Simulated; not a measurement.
# SnTeSe monolayer, Janus: optical mode 2 E to A'' single part against strain, fitted and tested on a withheld row

System: SnTeSe monolayer, Janus, 1 Sn, 1 Se and 1 Te in the cell. From the study “SnTeSe monolayer, Janus: modes against uniaxial strain along a, the zigzag direction, with the width clamped”.

Method: DFT PBE, scalar-relativistic, plane waves, PAW; PAW set soft_1. Settings shared by all rows: cutoff 420 eV. The width is clamped, so the contraction across the strain that a free sheet shows is left out. These are harmonic frequencies at zero temperature: anharmonic shifts, linewidths and thermal expansion are left out. Spin-orbit coupling is left out, which can matter for the heavy elements here. The starting cell was built on a prototype and not taken from a measurement. Only the zone centre was solved, so an instability at another wavevector cannot show here.

Optical modes are counted from below at rest and tracked from member to member by their patterns, and modes that stay within 0.3 cm⁻¹ of each other stand once; the cell is clamped and the atoms are relaxed; all runs use 12×12×1 k points and Methfessel-Paxton smearing of 0.2 eV.

Results; the value marked ? is withheld:

```csv
strain (%),optical mode 2 E to A'' single part (cm⁻¹)
-3,73.62
-2,74.82
-1,76.03
0,77.27
1,78.40
2,79.36
3,79.91
4,80.19
5,?
```

**Question.** Fit the rows given and predict the optical mode 2 E to A'' single part at strain = 5 %.

**Law.** A mode that keeps its pattern shifts smoothly with strain, linearly at first; a cubic holds the slope and its change. In symbols, ω = c0 + c1 x + c2 x² + c3 x³, x in %, with optical mode 2 E to A'' single part in cm⁻¹.

**Fit.** Least squares on 8 rows gives c0 = 77.279, c1 = 1.1932, c2 = -0.054762 and c3 = -0.015556.

```csv
strain (%),computed,fit,computed − fit
-3,73.62,73.627,-0.007
-2,74.82,74.798,0.022
-1,76.03,76.047,-0.017
0,77.27,77.279,-0.009
1,78.40,78.402,-0.002
2,79.36,79.322,0.038
3,79.91,79.946,-0.036
4,80.19,80.180,0.010
```

At zero strain the mode shifts by 1.19 cm⁻¹, or 1.54 %, for each percent of strain.

**Prediction.** At strain = 5 % the law predicts 79.931 cm⁻¹. The computed value is 80.21 cm⁻¹, 0.279 above the prediction (0.3 % of it). The row lies beyond the fitted rows, so this is an extrapolation. The miss is 13 times the rms residual of the fit, 0.022.

So the prediction fails: the law follows the fitted rows but not this one.

Wall times in the study that this comes from, which may hold more runs than are used here (PBE, SnTeSe, 3 atoms, cutoff 420 eV), all on 8 threads of AMD EPYC 7B13 (Zen 3), shared host:

| run | k-mesh | runs | wall time |
| --- | --- | --- | --- |
| cell relaxation | 6×6×1 | 1 | 9.4 s |
| cell relaxation | 12×12×1 | 2 | 17 s each |
| DFPT phonons | 12×12×1 | 9 | 40 to 60 s each |
| relaxation of atoms | 12×12×1 | 8 | 23 to 30 s each |

[Logs are printed without paths, hosts, clocks, repeated set-up lines and the standing remarks that a program may print on its own settings, such as how far it seeks lower states.]

[Hosts, paths, dates, database ids (printed as entryN), source tags and the programs' standing remarks are cut or masked in the printed files.]
